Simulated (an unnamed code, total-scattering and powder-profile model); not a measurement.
# A powder scan of Li2SnP2

Simulated profile: kinematic lines, pseudo-Voigt shape with a Gaussian part from the instrument and a Lorentzian part 0.9λ/(D cos θ) + 4ε tan θ from the sample; no absorption or asymmetry.

Set-up: Cu Kα1+Kα2 X-rays, λ = 1.5406 Å (Kα1); 5° to 70° in steps of 0.013°; instrument width H² = U tan²θ + V tan θ + W with U = 0.00604, V = -0.0012, W = 0.0105 deg²; strongest peak 3000 counts, Poisson noise, background 5 % of it at low angle. The phase is pure Li2SnP2. A made-up structure: cell and coordinates come from a PBEsol relaxation of a made-up starting structure. Peaks picked from the smoothed scan:

```tsv
2θ (°)	height	FWHM (°)
13.306	100.0	0.156
26.396	25.9	0.177
26.777	4.6	0.140
29.669	86.2	0.184
37.963	55.7	0.207
40.650	3.5	0.193
46.574	22.4	0.243
48.658	15.5	0.223
49.115	20.0	0.245
54.524	3.7	0.428
55.179	3.3	0.195
56.205	10.7	0.257
61.593	10.1	0.285
62.185	4.9	0.182
63.495	4.4	0.299
```

Picked widths are read at half the prominence, so those of peaks with close neighbours or at the end of the range are artefacts. Each line has a Kα2 partner, which isn't picked apart here.

**Task.** Index the well-separated peaks and refine the cell.

On hexagonal axes (1/d² = 4(h² + hk + k²)/(3a²) + l²/c²) the peaks free of neighbours at other d are 13.306° = 001, 29.669° = 011, 37.963° = 012, 40.650° = 003, 46.574° = 110, 55.179° = 004, 56.205° = 201, 61.593° = 202, 62.185° = 104, 63.495° = 113. Least squares on the picked positions gives a = 3.8963 Å, c = 6.6525 Å, r.m.s. 0.0086° in 2θ. The other picked peaks are weak, overlap or lie at the end of the range, and are left out of the fit. Where Kα1 and Kα2 aren't resolved the maximum lies above the Kα1 position, which biases the cell low.

The simulation used a = 3.8971 Å, c = 6.6528 Å in P-3m1, with crystallites of 100 nm; 16 lines above 0.2 % of the strongest lie in the range and 15 maxima were picked. The fitted edges miss the true ones by up to 0.0008 Å.

In the true structure no condition holds for general hkl: the lattice is primitive. The space group sets no further condition on zones or rows. Absences alone leave P3, P-3, P312, P321, P3m1, P31m, P-31m, P-3m1, P6, P-6, P6/m, P622, P6mm, P-6m2, P-62m and P6/mmm; intensities must choose among them.

Run time: 5.3 s on 4 threads of Arm Neoverse V2, shared host (unnamed code, cell relaxation, PBEsol, Li2SnP2, 5 atoms, k-mesh 8×8×4, cutoff 420 eV).

[Logs are printed without paths, hosts, clocks, repeated set-up lines and the standing remarks that a program may print on its own settings, such as how far it seeks lower states.]

[A formula made up here can match a known compound.]
